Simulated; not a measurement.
# Quasiparticle gap of PtSeS (1T monolayer)

Wanted: the fundamental gap of PtSeS (1T monolayer) with a many-body correction, and what it costs.

Main program and level: unnamed code; PBEsol, then G0W0 on it, plane waves, PAW.

## (1) Starting point

The cell holds 3 atoms: 1 Pt, 1 S and 1 Se. Cell: a = 3.587 Å, b = 3.587 Å, c = 28.300 Å, α = 90.0°, β = 90.0°, γ = 120.0°. Vacuum lies along c.

Coordinates:

```cif
data_structure
_symmetry_space_group_name_H-M 'P 1'
_symmetry_Int_Tables_number 1
_cell_length_a 3.5871
_cell_length_b 3.5871
_cell_length_c 28.3000
_cell_angle_alpha 90.000
_cell_angle_beta 90.000
_cell_angle_gamma 120.000
_cell_volume 315.35
loop_
_atom_site_label
_atom_site_type_symbol
_atom_site_fract_x
_atom_site_fract_y
_atom_site_fract_z
_atom_site_occupancy
Pt1 Pt 0.00000 0.00000 0.50241 1
S2 S 0.33333 0.66667 0.54495 1
Se3 Se 0.66667 0.33333 0.45505 1
```

The structure was relaxed with PBEsol-D3(BJ). The runs that relaxed it are not among those shown. Spin-orbit coupling is left out unless a step names it. The Coulomb interaction is cut off across the vacuum.

## (2) Bands along the symmetry lines

The cheap functional maps the bands first; the places of the edges decide which points the dearer methods must see.

This step: DFT, PBEsol, plane waves, PAW; PAW set soft_1.

Input file input.yaml:

```yaml
crystal:
  lattice:
    - [3.5870640191, 0.0, 0.0]
    - [-1.7935320096, 3.1064885656, 0.0]
    - [0.0, 0.0, 28.3]
  atoms:
    - { symbol: Pt, position: [0.0, 0.0, 0.5024063842] }
    - { symbol: S, position: [0.3333333333, 0.6666666667, 0.5449503135] }
    - { symbol: Se, position: [0.6666666667, 0.3333333333, 0.4550496865] }
  periodic: [true, true, false]
kpoints:
  mp_grid: { grid: [6, 6, 1] }
  band_path:
    path:
      - [0, 0, 0]
      - [0.5, 0, 0]
      - [0.3333333333333, 0.3333333333333, 0]
      - [0, 0, 0]
    npoints: 10
hamiltonian:
  xc: pbesol
  pseudopotentials: { kind: paw, paw: { folder: soft_1 }, xc_functional: pbe }
scf:
  occupations: { method: fermi_dirac, width: 0.02 }
  n_extra_bands: 5
output:
  eigenvalues: true
  write_density: true
  write_potential: true
  elf: true
  volumetric_format: npy
```

Launch:

```sh
$ dft run input.yaml --threads 4 --pin off --max-ram 17510MiB --backend cpu --events-out ev --progress --plain --runs-dir out
```

Numbers of over 12 decimals in the logs are rounded to 6 here.

Log:

```text
scf.n_extra_bands = 5 over 20 filled bands (N_el = 40.0): the run solves 25 bands
Engine: dft, aarch64-unknown-linux-gnu
Pseudopotentials: kind: paw
Pseudopotential: Pt, paw, valence charge 18, recommended cutoff 420 eV (normal), soft_1/Pt.paw
Pseudopotential: S, paw, valence charge 6, recommended cutoff 420 eV (normal), soft_1/S.paw
Pseudopotential: Se, paw, valence charge 16, recommended cutoff 420 eV (normal), soft_1/Se.paw
Functional definition: PBEsol
  exchange = pbesol_x
  correlation = pbesol_c
Crystal: 3 atoms, lattice volume = 315.352 Å³
Basis set: ecut = 420 eV, 6065 PW (Γ)
Bands: 25, of which v1, the nominal top of the filled ones, is band 20 counted from 1 (19 counted from 0)
Symmetry: 6 space group operations
Space group: P3m1 (ITA 156), of the structure as read, at distance tolerance 6.8e-5 Å
k-points: 7 of 36 (time reversal used)
Non-local potential: Pt, projectors of the file, l = 0: 3, l = 1: 2, l = 2: 2, l = 3: 1
Non-local potential: S, projectors of the file, l = 0: 2, l = 1: 2, l = 2: 1
Non-local potential: Se, projectors of the file, l = 0: 2, l = 1: 2, l = 2: 3, l = 3: 1
PAW form: soft (Blöchl's): semilocal exchange-correlation on the pseudo side does not see the compensation charge
PAW frozen core: Pt, regenerated for the run's functional, and the local potential with it (the file was generated under x = pbe(κ = 0.804, μ = 0.219515), c = pbe(β = 0.066725))
PAW frozen core: S, regenerated for the run's functional, and the local potential with it (the file was generated under x = pbe(κ = 0.804, μ = 0.219515), c = pbe(β = 0.066725))
PAW frozen core: Se, regenerated for the run's functional, and the local potential with it (the file was generated under x = pbe(κ = 0.804, μ = 0.219515), c = pbe(β = 0.066725))
PAW one-centre angular grid: Pt, 590 points (default); XC on 64 Gauss nodes
PAW one-centre angular grid: S, 110 points (default); XC on 64 Gauss nodes
PAW one-centre angular grid: Se, 590 points (default); XC on 64 Gauss nodes
Initial density: superposition of atomic densities (neutral atoms: chi_scale 0, normalization atom)
Initial wavefunctions: pseudopotential atomic-orbital guess
Functional: x = pbesol(κ = 0.804, μ = 0.123457), c = pbesol(β = 0.046)
SCF iter   1: F=—  HF=-18696.714194 eV  |F-HF|=—  |Δ(HF+E_count)|=         —  Δρ=3.92e-2  dr2=5.67e0  ethr=3.10e-3  ⟨swp⟩=16.0  Hψ=1447  notcnv=0
preconditioner: auto → none  [insulator: Δε(μ)=1.914 eV  Ē_g=9.755 eV  σ=0.020 eV  W_gap=1.00  n_scr=16 (ndim 8)  ℏωp=9.8 eV  f_vac=0.777  D(μ)=0.00/eV (n_scr^D=0)  ε∞_Penn≈2.0]
SCF iter   2: F=—  HF=-18697.884200 eV  |F-HF|=—  |Δ(HF+E_count)|=    1.17e0  Δρ=4.06e-2  dr2=1.50e1  ethr=3.10e-3  ⟨swp⟩=5.3  Hψ=576  notcnv=0  defer=7  recentre
SCF iter   3: F=—  HF=-18695.990698 eV  |F-HF|=—  |Δ(HF+E_count)|=    1.89e0  Δρ=1.59e-2  dr2=3.99e0  ethr=3.10e-3  ⟨swp⟩=5.7  Hψ=549  notcnv=0  defer=6
SCF iter   4: F=—  HF=-18695.622901 eV  |F-HF|=—  |Δ(HF+E_count)|=   3.68e-1  Δρ=1.11e-2  dr2=1.37e-1  ethr=3.10e-3  ⟨swp⟩=4.0  Hψ=352  notcnv=0  defer=7
SCF iter   5: F=—  HF=-18695.619266 eV  |F-HF|=—  |Δ(HF+E_count)|=   3.64e-3  Δρ=3.23e-3  dr2=2.74e-1  ethr=3.41e-4  ⟨swp⟩=5.4  Hψ=423  notcnv=0  defer=7
SCF iter   6: F=—  HF=-18695.595569 eV  |F-HF|=—  |Δ(HF+E_count)|=   2.37e-2  Δρ=1.01e-3  dr2=4.19e-3  ethr=3.41e-4  ⟨swp⟩=4.1  Hψ=313  notcnv=0  defer=7
SCF iter   7: F=—  HF=-18695.595421 eV  |F-HF|=—  |Δ(HF+E_count)|=   1.48e-4  Δρ=2.95e-4  dr2=9.89e-4  ethr=1.05e-5  ⟨swp⟩=3.1  Hψ=410  notcnv=0  defer=7
SCF iter   8: F=—  HF=-18695.595346 eV  |F-HF|=—  |Δ(HF+E_count)|=   7.53e-5  Δρ=1.33e-4  dr2=1.20e-4  ethr=2.47e-6  ⟨swp⟩=3.0  Hψ=284  notcnv=0  defer=7
SCF iter   9: F=—  HF=-18695.595334 eV  |F-HF|=—  |Δ(HF+E_count)|=   1.26e-5  Δρ=7.30e-5  dr2=5.02e-5  ethr=3.00e-7  ⟨swp⟩=2.7  Hψ=281  notcnv=0  defer=7
SCF iter  10: F=—  HF=-18695.595438 eV  |F-HF|=—  |Δ(HF+E_count)|=   1.04e-4  Δρ=2.20e-5  dr2=2.71e-6  ethr=1.26e-7  ⟨swp⟩=1.6  Hψ=222  notcnv=0  defer=7
SCF iter  11: F=—  HF=-18695.595438 eV  |F-HF|=—  |Δ(HF+E_count)|=   2.53e-7  Δρ=5.53e-6  dr2=1.24e-7  ethr=6.77e-9  ⟨swp⟩=3.1  Hψ=325  notcnv=0  defer=7
SCF iter  12: F=-18695.595438 eV  HF=-18695.595438 eV  |F-HF|=6.32e-8  |Δ(HF+E_count)|=   4.17e-9  Δρ=2.30e-6  dr2=6.78e-8  ethr=2.50e-10  ⟨swp⟩=17.9  Hψ=781  notcnv=0
SCF 1 converged in 12 iterations: F = -18695.595438 eV  dr2 = 6.78e-8
  greatest PAW one-centre occupation: 1.000 electrons in one spin orbital (limit 2), on the Pt atom at site 0 (counted from 0), in its partial waves of l = 0
NSCF: frozen V_eff on 31 k-points
WARN: The output density's exchange-correlation potential varies sharply where the density is thin. Do not read a vacuum level from v_tot or v_xc, or from such a field of the output density. On a cell that repeats whose density bears no net charge and no dipole along the vacuum's axis use v_es (v_loc + v_h of the components); under efield.dipole_correction with no amplitude use v_es + v_field, which holds any externa [...]
SCF converged after 12 iterations
Free energy (F): -18695.595438 eV
Harris-Foulkes:  -18695.595438 eV  (|F-HF|=6.32e-8)
Internal energy: -18695.595438 eV  (E = F + TS)
E sigma→0 (E₀):  -18695.595438 eV
Fermi energy:    -5.126449 eV
--- Per-component energies (eV) ---
  E_band       = -1335.152248
  E_kinetic    = 812.306321
  E_local      = -81399.350041  (includes V_loc(G=0)·N_el)
  E_nonlocal   = -111.216223
  E_hartree    = 40162.992894
  E_xc         = -403.312322
  E_vxc        = -443.414563  (∫ρ·V_xc dr)
  E_paw        = -12024.504271  (= ΣΔE_a)
  E_vpaw       = -519.464313  (= ΣTr[D̂ρ^β])
  E_aug_tail   = 0.000759  (compensation charges beyond the density's cutoff)
  E_ewald      = 34266.130014
  E_core_change = 1.357432  (= ΣΔE_core)
  E_smearing   = -0.000000  (= −TS)
  E_closure    = 0.000000  (closes the sum)
  Σ components = -18695.595438   (vs F -18695.595438, Δ=0.00e0)
--- Band table (eV; the first three rows and the last of 7) ---
  k-point 0: bands = [... 16 lower, -7.2507, -6.6251, -6.0954, -6.0954, -2.7779, -2.7779, -1.1242 (-1.1250°), -0.3900, ... 1 higher]
  k-point 1: bands = [... 16 lower, -7.9381, -6.4575, -6.1016, -5.9911, -4.1437, -3.1442, -0.4658 (-0.4688°), 0.2782, ... 1 higher]
  k-point 2: bands = [... 16 lower, -8.3341, -7.3784, -6.8521, -6.5353, -3.9951, -3.1993, -0.6779, 0.8175, ... 1 higher]
  k-point 6: bands = [... 16 lower, -8.7888, -8.2812, -7.0203, -6.7428, -4.2948, -3.7673, 0.4673, 2.4642, ... 1 higher]
  ° read free of the cell's end (the report's vacuum.weakly_bound_levels)
```

Elapsed: 5.5 s, on 4 threads of Arm Neoverse V1, shared host; peak memory 0.56 GiB; 21 s of CPU time.

Reading the cycles: dr2 is the Hartree energy of the density residual (eV), the measure of convergence; HF is the Harris–Foulkes estimate of the energy, which meets the free energy F at convergence.

Numbers from this step:

```
filled bands                    : 20
gap                             : 1.555 eV
valence top at                  : k = (0.133, 0.133, 0.000)
conduction bottom at            : k = (0.250, 0.000, 0.000)
least direct gap                : 1.672 eV
cell height                     : 28.3 Å
thickness between outer atoms   : 2.544 Å
ionisation potential (top face) : 6.333 eV
electron affinity (top face)    : 4.777 eV
```

The gap is indirect, with the least direct gap 0.12 eV higher.

Electronic bands along the path, in eV, zero at the top of the highest nominally filled band:

| point | band 17 | band 18 | band 19 | band 20 | band 21 | band 22 | band 23 | band 24 |
| --- | --- | --- | --- | --- | --- | --- | --- | --- |
| Γ | -1.28 | -0.65 | -0.12 | -0.12 | 3.20 | 3.20 | 4.85 | 5.58 |
| halfway | -2.27 | -0.65 | -0.38 | -0.22 | 1.56 | 2.72 | 5.82 | 6.19 |
| M | -2.40 | -1.96 | -1.96 | -1.47 | 2.68 | 2.91 | 5.03 | 6.31 |
| halfway | -2.57 | -2.29 | -1.34 | -0.86 | 2.03 | 2.52 | 5.82 | 7.50 |
| K | -2.82 | -2.31 | -1.05 | -0.77 | 1.68 | 2.21 | 6.44 | 8.44 |
| halfway | -2.30 | -0.94 | -0.68 | -0.02 | 1.85 | 2.05 | 6.35 | 6.76 |
| Γ | -1.28 | -0.65 | -0.12 | -0.12 | 3.20 | 3.20 | 4.85 | 5.58 |

ELF in the ca plane at fractional y = 0.000, with atoms of Pt within 0.2 Å of it. It is the smooth field of the valence electrons, not physical close to the nuclei.

Ten even steps from '0' (0.00) to '9' (0.70), each cell a mean:
```
00000000000000000001347888642100000000000000
00000000000000000123444675433110000000000000
00000000000000012467765444566542000000000000
00000000000000025799986324799975200000000000
00000000000000125899986324799986310000000000
00000000000000013688875334688763100000000000
00000000000000001235554554454321000000000000
00000000000000000012345787532100000000000000
00000000000000000001358888742100000000000000
```
Columns run along c (16.0 Å, from fractional 0.20 to 0.76 of the cell), rows up along a (3.6 Å). Atoms in or near the plane, at fractional coordinates: Pt at (0.50, 0.00).

Electrostatic potential energy in the ca plane at fractional y = 0.000, with atoms of Pt within 0.2 Å of it. With pseudopotentials it is smooth inside the atoms' cores, unlike the true potential.

Ten even steps from '0' (-48 eV) to '9' (0 eV), each cell a mean:
```
99999999999999999830000689999999999999999999
99999999999999999862014899999999999999999999
99999999999999998887778899999999999999999999
99999999999999987788998888999999999999999999
99999999999999987788998888999999999999999999
99999999999999988888888889999999999999999999
99999999999999999886447899999999999999999999
99999999999999999850001799999999999999999999
99999999999999999830000589999999999999999999
```
Columns run along c (16.0 Å, from fractional 0.24 to 0.81 of the cell; values clipped at the 3rd and 97th percentile), rows up along a (3.6 Å). Atoms in or near the plane, at fractional coordinates: Pt at (0.50, 0.00).

## (3) The quasiparticle correction

G0W0 replaces the xc potential by the self-energy, built once from these orbitals. Only a window of levels is corrected, while the sums run over the empty bands that the input names. This step takes PAW set soft_1 files.

This step: G0W0 on PBEsol, plane waves, PAW; PAW set soft_1.

input.yaml, the sections that differ from step 2:

```yaml
kpoints:
  mp_grid: { grid: [6, 6, 1] }
scf:
  occupations: { method: fixed }
  convergence: { dr2_threshold: 1.0e-10 }
gw:
  n_empty_bands: 465
  ecut_chi: 75.0
  qp_bands: [v2, c2]
  qp_kpoints: band_edges
  screening: { model: contour_deformation }
# crystal, hamiltonian: as in step 2
# output: removed
```

Log:

```text
[...]
Crystal: 3 atoms, lattice volume = 315.352 Å³
Basis set: ecut = 420 eV, 6065 PW (Γ)
Bands: 24, of which v1, the nominal top of the filled ones, is band 20 counted from 1 (19 counted from 0)
Symmetry: 6 space group operations
[...]
k-points: 7 of 36 (time reversal used)
[...]
SCF iter   1: F=—  HF=-18696.714873 eV  |F-HF|=—  |Δ(HF+E_count)|=         —  Δρ=3.90e-2  dr2=5.60e0  ethr=3.10e-3  ⟨swp⟩=7.0  Hψ=894  notcnv=0  defer=14
[...]
SCF iter  15: F=-18695.595438 eV  HF=-18695.595438 eV  |F-HF|=6.18e-11  |Δ(HF+E_count)|=  6.18e-11  Δρ=5.23e-8  dr2=1.05e-11  ethr=1.00e-12  ⟨swp⟩=14.9  Hψ=1189  notcnv=0
SCF 1 converged in 15 iterations: F = -18695.595438 eV  dr2 = 1.05e-11
[...]
NSCF: frozen V_eff on 7 k-points
G₀W₀ screening: q 1/7
[... further progress lines ...]
SCF converged after 15 iterations
Free energy (F): -18695.595438 eV
[...]
Internal energy: -18695.595438 eV  (E = F + TS)
E sigma→0 (E₀):  -18695.595438 eV
Fermi energy:    -5.991149 eV
[...]
--- Band table (eV; the first three rows and the last of 7) ---
  k-point 0: bands = [... 16 lower, -7.2507, -6.6252, -6.0954, -6.0954, -2.7779, -2.7779, -1.1241, -0.3900]
  k-point 1: bands = [... 16 lower, -7.9381, -6.4575, -6.1016, -5.9911, -4.1437, -3.1442, -0.4657, 0.2781]
  k-point 2: bands = [... 16 lower, -8.3341, -7.3784, -6.8521, -6.5353, -3.9951, -3.1993, -0.6779, 0.8177]
  k-point 6: bands = [... 16 lower, -8.7889, -8.2812, -7.0203, -6.7429, -4.2948, -3.7673, 0.4673, 2.4643]
--- G₀W₀: contour deformation, 7 samples at zero and on the imaginary axis and 1 off it, 36 q-points, 465 empty bands' worth ---
  eigenvalues of the whole cell's RPA ε∞ on this k-mesh (on a slab, of 1 + 4πα/V) = 1.1581, 3.9163, 3.9163; static W/v taken at q = 0 is 0.474338
  bands read: the sum over 485 bands ends inside a degenerate multiplet in 1 slot, whose members it reads at an even weight; the widest, k=0: bands 485 to 486 (counted from 1) at 1/2 each
  gw.qp_kpoints: band_edges: 6 of 7 stored k-points solved, in 1 pass; an edge of the gap read off the rows below is read off those points alone
    valence top: of the k-points left out ik 3 came nearest to being solved in a further pass, in band 20 (counted from 1, as in the quasiparticle table): it holds the edge there only if its correction is more favourable than any solved in that band by at least 1.407 eV; those differ by 0.059 eV
    conduction bottom: of the k-points left out ik 3 came nearest to being solved in a further pass, in band 21 (counted from 1, as in the quasiparticle table): it holds the edge there only if its correction is more favourable than any solved in that band by at least 0.993 eV; those differ by 0.031 eV
    ik  band        ε_KS         Σx   Σc(E_QP)       V_xc       Z   E_QP_lin       E_QP  E_QP is
     0    19     -6.0954   -18.1267     1.3959   -16.4487  0.7145    -6.3803    -6.3775  root
     0    20     -6.0954   -18.1267     1.3959   -16.4487  0.7145    -6.3803    -6.3775  root
     0    21     -2.7779   -16.8881    -3.2038   -20.7541  0.6805    -2.0937    -2.1157  root
     0    22     -2.7779   -16.8881    -3.2038   -20.7541  0.6805    -2.0937    -2.1157  root
     1    19     -6.1016   -20.0203     1.7950   -17.9403  0.7158    -6.3895    -6.3866  root
     1    20     -5.9911   -21.2202     2.2749   -18.6191  0.7067    -6.3215    -6.3173  root
     1    21     -4.1437   -16.1094    -2.6891   -19.4358  0.7254    -3.4909    -3.5064  root
     1    22     -3.1442   -16.2874    -3.2073   -20.1594  0.6965    -2.4459    -2.4795  root
     2    19     -6.8521   -22.0765     2.5146   -19.2587  0.7059    -7.1594    -7.1553  root
     2    20     -6.5353   -21.5284     2.5741   -18.6136  0.6977    -6.8813    -6.8760  root
     2    21     -3.9951   -16.4489    -2.8201   -19.9018  0.7187    -3.3459    -3.3623  root
     2    22     -3.1993   -16.2787    -3.2840   -20.2326  0.6949    -2.4976    -2.5293  root
     4    19     -6.6560   -24.0333     2.9903   -20.7260  0.7023    -6.9773    -6.9729  root
     4    20     -5.9973   -20.5090     2.1174   -18.0613  0.7092    -6.3317    -6.3276  root
     4    21     -4.1280   -15.2699    -2.8758   -18.7806  0.7220    -3.4772    -3.4931  root
     4    22     -3.9231   -16.2163    -3.0057   -19.8842  0.7175    -3.2420    -3.2608  root
     5    19     -7.4422   -22.3211     3.0656   -18.9198  0.6769    -7.7835    -7.7779  root
     5    20     -6.5405   -23.0068     2.7728   -19.9139  0.7021    -6.8650    -6.8606  root
     5    21     -4.0743   -15.7822    -2.8812   -19.2944  0.7183    -3.4272    -3.4434  root
     5    22     -3.4390   -16.7733    -3.3449   -20.8074  0.7017    -2.7226    -2.7497  root
     6    19     -7.0203   -25.4131     3.3801   -21.7139  0.6987    -7.3440    -7.3393  root
     6    20     -6.7429   -25.4805     3.4339   -21.7329  0.6934    -7.0613    -7.0566  root
     6    21     -4.2948   -15.8805    -2.9587   -19.4798  0.7181    -3.6379    -3.6542  root
     6    22     -3.7673   -16.0198    -3.1823   -19.8800  0.7129    -3.0685    -3.0895  root
```

The job ended after 5 min (4 threads; peak memory 4.7 GiB; 20 min of CPU time).

Numbers from this step:

* bands summed: 485
* plane waves in the screening matrix: 501
* q-points in the mesh: 36
* G0W0 gap on the mesh: 2.663 eV
* k of the valence top: 0, 0.1667, 0
* k of the conduction bottom: 0.3333, 0.3333, 0
* starting gap on the mesh: 1.696 eV
* Z at the valence top: 0.7067
* Z at the conduction bottom: 0.7181
* least direct G0W0 gap on the computed points: 2.811 eV

The gap on the mesh goes from 1.70 eV to 2.66 eV, a correction of +0.97 eV. Between the two edge states, bare exchange in place of the xc potential would open the gap by 6.20 eV, and correlation takes back 5.23 eV. The start differs from the 1.56 eV found before because this mesh misses an edge.

(Continued in part 2 of 2.)

[Paths, hosts, dates, memory and timing lines, banners, echoed tables and standing remarks are left out of the program output.]

[Logs are printed without paths, hosts, clocks, repeated set-up lines and the standing remarks that a program may print on its own settings, such as how far it seeks lower states.]

[Runs of the session that timed out or met a known fault of the program may be left out.]

[Cells called generated may have been cut or substituted from an entry of the Crystallography Open Database or the Materials Project.]

[Hosts, paths, dates, database ids (printed as entryN), source tags and the programs' standing remarks are cut or masked in the printed files.]
